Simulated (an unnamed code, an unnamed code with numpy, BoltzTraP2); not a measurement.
Computed results, one entry a study.

```json
{"subject": "LuGaP2 (invented, CuAu-ordered zincblende type): polar coupling, polarons and model mobilities", "lattice_ang": [[4.0136, 0.0, 0.0], [0.0, 4.0136, 0.0], [0.0, 0.0, 6.0043]], "atoms": [["Ga", 1.0, 0.0, 1.0], ["Lu", 0.5, 0.5, 0.5], ["P", 1.0, 0.5, 0.2198], ["P", 0.5, 0.0, 0.7802]], "method": "DFT PBEsol, scalar-relativistic, plane waves, PAW", "program": "unnamed code and the unnamed code with numpy post-processing", "settings_of_one_run": "cutoff 420 eV, 10×10×6 k-mesh, Gaussian occupations, smearing width 0.01 eV", "cost": "3 runs, 3.3 min in all on 2 threads of AMD EPYC 9R45, shared host (the runs of this entry)", "notes": "The structure was built from a prototype and need not be the compound’s stable phase. The continuum model cannot tell whether a carrier traps itself on a few atoms, as holes do in many halides and oxides. Two models stand side by side: the polaron model dresses the carrier and counts polar modes alone, while the relaxation-time model keeps the bare mass and adds acoustic and impurity scattering, so their mobilities need not agree. Hellwarth’s formula also reads low where kT is well under the phonon energy, by about 3kT/2ħω. These are closed-form models on parabolic, isotropic bands, good for trends. They leave out intervalley, optical deformation and piezoelectric scattering, so where polar coupling is weak the mobilities can be several times too high, for holes up to ten times. Semilocal functionals usually give gaps that are too small, and light masses that are too light along with them. Spin–orbit coupling is left out, which can shift and split bands of the heavier elements. The structure was built on a prototype and is not known to exist; its stability against other structures was not tested. The field response is not converged on this k-mesh.", "results": {"electron_polaron": "α = 0.307, binding 12.8 meV, Hellwarth mobility (polar modes) 316 cm²/Vs at 300 K", "hole_polaron": "α = 0.494, binding 20.6 meV, Hellwarth mobility (polar modes) 66.8 cm²/Vs at 300 K", "electron_mobility_model_300_k_1e17_cm_minus3": "353 cm²/Vs", "hole_mobility_model_300_k_1e17_cm_minus3": "63.8 cm²/Vs", "electron_hydrogenic_level": "28.1 meV, effective-mass donor or acceptor, conductivity mass and static constant", "electron_bohr_radius": "19.2 Å", "froehlich_estimate_of_the_gap_shift": "-33.1 meV, zero-point, weak-coupling estimate"}}
```

[Launcher and loader lines and one remark on files are left out of these logs.]

[Logs are printed without paths, hosts, clocks, repeated set-up lines and the standing remarks that a program may print on its own settings, such as how far it seeks lower states.]

[Hosts, paths, dates, database ids (printed as entryN), source tags and the programs' standing remarks are cut or masked in the printed files.]
